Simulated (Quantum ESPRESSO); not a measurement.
# ordered Ga(1-x)Al(x)N in the cubic cell, stepped through the share x of Al, part 2 of 7

Aim: how the results for ordered Ga(1-x)Al(x)N in the cubic cell change with the share x of Al.

Quantum ESPRESSO 7.5; plane-wave DFT, LDA, GBRV ultrasoft pseudopotentials.

So far. Step 2 (Variable-cell relaxation, 0):  The last row is no step: it is a fresh SCF in the final cell with a new plane-wave basis, +1 meV from the row before.

### 3. Ground state, 0

The self-consistent run of this member.

Input file m0.scf.in:

```
&control
  prefix = 'm0.scf'
  outdir = './out'
  pseudo_dir = './pseudo'
  calculation = 'scf'
  tprnfor = .true.
/
&system
  ibrav = 0
  nat = 8
  ntyp = 2
  ecutwfc = 40
  ecutrho = 200
  occupations = 'fixed'
  nbnd = 52
/
&electrons
  conv_thr = 1e-09
  mixing_beta = 0.6
  electron_maxstep = 120
/
ATOMIC_SPECIES
  Ga  69.7230  ga_lda_v1.4.uspp.F.UPF
  N   14.0070  n_lda_v1.2.uspp.F.UPF
CELL_PARAMETERS angstrom
  4.45947172200000 0.00000000000000 0.00000000000000
  0.00000000000000 4.45947172200000 0.00000000000000
  0.00000000000000 0.00000000000000 4.45947172200000
ATOMIC_POSITIONS crystal
  Ga  0.000000000000 0.000000000000 0.000000000000
  Ga  0.500000000000 0.500000000000 0.000000000000
  Ga  0.500000000000 0.000000000000 0.500000000000
  Ga  0.000000000000 0.500000000000 0.500000000000
  N   0.249999713900 0.249999713900 0.249999713900
  N   0.750000286100 0.750000286100 0.249999713900
  N   0.750000286100 0.249999713900 0.750000286100
  N   0.249999713900 0.750000286100 0.750000286100
K_POINTS automatic
  6 6 6 0 0 0
```

Launch:

```
> OMP_NUM_THREADS=1 mpirun -n 4 pw.x -nk 4 -in m0.scf.in > m0.scf.out
```

The program printed:

```text
[banner, memory and clock lines left out]
Program PWSCF v.7.5 starts
[citation notice left out]

[...]
Message from routine setup:
[...]
bravais-lattice index     =            0
     lattice parameter (alat)  =       8.4272  a.u.
     unit-cell volume          =     598.4761 (a.u.)^3
     number of atoms/cell      =            8
     number of atomic types    =            2
     number of electrons       =        96.00
     number of Kohn-Sham states=           52
     kinetic-energy cutoff     =      40.0000  Ry
     charge density cutoff     =     200.0000  Ry
     scf convergence threshold =      1.0E-09
     mixing beta               =       0.6000
     number of iterations used =            8  plain     mixing
     Exchange-correlation= SLA  PZ   NOGX NOGC
                           (   1   1   0   0   0   0   0)

[...]
PseudoPot. # 1 for Ga read from file:
     ./pseudo/ga_lda_v1.4.uspp.F.UPF
     Pseudo is Ultrasoft + core correction, Zval = 19.0
     Generated by new atomic code, or converted to UPF format
     Using radial grid of  871 points,  6 beta functions with:
                l(1) =   0
                l(2) =   0
                l(3) =   1
                l(4) =   1
                l(5) =   2
                l(6) =   2
     Q(r) pseudized with  8 coefficients,  rinner =    1.250   1.250   1.250
                                                       1.250   1.250

     PseudoPot. # 2 for N  read from file:
     ./pseudo/n_lda_v1.2.uspp.F.UPF
     Pseudo is Ultrasoft + core correction, Zval =  5.0
     Generated by new atomic code, or converted to UPF format
     Using radial grid of  729 points,  4 beta functions with:
                l(1) =   0
                l(2) =   0
                l(3) =   1
                l(4) =   1
     Q(r) pseudized with  8 coefficients,  rinner =    0.900   0.900   0.900

     atomic species   valence    mass     pseudopotential
     Ga               19.00    69.72300     Ga( 1.00)
     N                 5.00    14.00700     N ( 1.00)

     24 Sym. Ops. (no inversion) found

[...]
number of k points=    20
[...]
Dense  grid:    28425 G-vectors     FFT dimensions: (  40,  40,  40)

     Smooth grid:    20341 G-vectors     FFT dimensions: (  36,  36,  36)

     Check: negative core charge=   -0.000002

     Initial potential from superposition of free atoms

     starting charge      92.0000, renormalised to      96.0000
     Starting wfcs are   64 randomized atomic wfcs

     per-process dynamical memory:    39.0 Mb

     Self-consistent Calculation

     iteration #  1     ecut=    40.00 Ry     beta= 0.60
     Davidson diagonalization with overlap
     ethr =  1.00E-02,  avg # of iterations =  2.5

     total energy              =   -1730.03067631 Ry
     estimated scf accuracy    <      20.28601771 Ry

     iteration #  2     ecut=    40.00 Ry     beta= 0.60
[...]
total energy              =   -1739.33221996 Ry
     estimated scf accuracy    <      11.41738848 Ry

     iteration #  3     ecut=    40.00 Ry     beta= 0.60
[...]
total energy              =   -1740.83048813 Ry
     estimated scf accuracy    <       0.51660267 Ry

     iteration #  4     ecut=    40.00 Ry     beta= 0.60
[...]
total energy              =   -1740.82761315 Ry
     estimated scf accuracy    <       0.08630808 Ry

     iteration #  5     ecut=    40.00 Ry     beta= 0.60
[...]
total energy              =   -1740.85274115 Ry
     estimated scf accuracy    <       0.00348751 Ry

     iteration #  6     ecut=    40.00 Ry     beta= 0.60
[...]
total energy              =   -1740.85360106 Ry
     estimated scf accuracy    <       0.00108748 Ry

[...]
iteration #  9     ecut=    40.00 Ry     beta= 0.60
[...]
total energy              =   -1740.85380292 Ry
     estimated scf accuracy    <       0.00000095 Ry

     iteration # 10     ecut=    40.00 Ry     beta= 0.60
[...]
total energy              =   -1740.85380313 Ry
     estimated scf accuracy    <          2.9E-09 Ry

     iteration # 11     ecut=    40.00 Ry     beta= 0.60
[...]
total energy              =   -1740.85380314 Ry
     estimated scf accuracy    <          2.9E-09 Ry

     iteration # 12     ecut=    40.00 Ry     beta= 0.60
[...]
End of self-consistent calculation

          k = 0.0000 0.0000 0.0000 (  2517 PWs)   bands (ev):

   -81.3099 -81.3099 -81.3099 -81.3081 -81.3081 -81.3081 -81.3081 -81.3081
   -81.3081 -81.3068 -81.3068 -81.3068  -5.0915  -3.9163  -3.9163  -3.9163
    -2.5380  -2.5380  -2.5380  -2.4529  -2.4529  -2.4529  -2.2012  -2.2012
    -2.2012  -2.2012  -2.2012  -2.2012  -2.1808  -2.1808  -2.0960  -2.0960
    -2.0960  -0.3506  -0.3506  -0.3506   4.6463   4.6464   4.6464   8.1515
     8.1515   8.1515   8.1515   8.1515   8.1515  11.0010  11.0010  11.0010
    12.9466  14.2693  14.2693  14.2693

          k = 0.0000 0.0000 0.1667 (  2557 PWs)   bands (ev):

   -81.3100 -81.3099 -81.3099 -81.3087 -81.3087 -81.3084 -81.3084 -81.3080
   -81.3080 -81.3073 -81.3072 -81.3072  -4.9789  -3.9465  -3.9151  -3.9151
    -2.5181  -2.5181  -2.5163  -2.4379  -2.4363  -2.4363  -2.2407  -2.2407
    -2.2268  -2.2268  -2.1996  -2.1996  -2.1895  -2.1752  -2.1076  -2.1076
    -2.1017  -0.7236  -0.2673  -0.2673   4.7327   4.7327   5.1464   7.8664
     7.8664   7.9030   7.9030   8.3123   8.3123  10.1961  10.7643  10.7643
    13.7703  14.5330  14.8785  14.8785

[...]
highest occupied, lowest unoccupied level (ev):    11.0010   12.9466

!    total energy              =   -1740.85380315 Ry
     estimated scf accuracy    <          3.9E-10 Ry

     The total energy is the sum of the following terms:
     one-electron contribution =   -1333.25218795 Ry
     hartree contribution      =     717.74454237 Ry
     xc contribution           =    -213.00084353 Ry
     ewald contribution        =    -912.34531404 Ry

     convergence has been achieved in  12 iterations

     Forces acting on atoms (cartesian axes, Ry/au):

     atom    1 type  1   force =     0.00000000    0.00000000    0.00000000
     atom    2 type  1   force =     0.00000000    0.00000000    0.00000000
     atom    3 type  1   force =     0.00000000    0.00000000    0.00000000
     atom    4 type  1   force =     0.00000000    0.00000000    0.00000000
     atom    5 type  2   force =     0.00000123    0.00000123    0.00000123
     atom    6 type  2   force =    -0.00000123   -0.00000123    0.00000123
     atom    7 type  2   force =    -0.00000123    0.00000123   -0.00000123
     atom    8 type  2   force =     0.00000123   -0.00000123   -0.00000123

     Total force =     0.000004     Total SCF correction =     0.000002
     SCF correction compared to forces is large: reduce conv_thr to get better values

[...]
```

Wall time 32 s (4 MPI ranks of Arm Neoverse N1, shared host); peak memory 0.39 GiB.

Numbers from this step:

```
free energy                          : -23685.5226 eV
conduction bottom, on the run's zero : 12.95 eV
gap by band count                    : 1.946 eV
```

(Part 2 of 7 ends here.)

[Logs are printed without paths, hosts, clocks, repeated set-up lines and the standing remarks that a program may print on its own settings, such as how far it seeks lower states.]

[Hosts, paths, dates, database ids (printed as entryN), source tags and the programs' standing remarks are cut or masked in the printed files.]

[Maps of the electrostatic potential energy from the unnamed code leave out the sawtooth potential of an applied field or a dipole correction, so their vacuum need not be flat; planar profiles and work functions include it.]
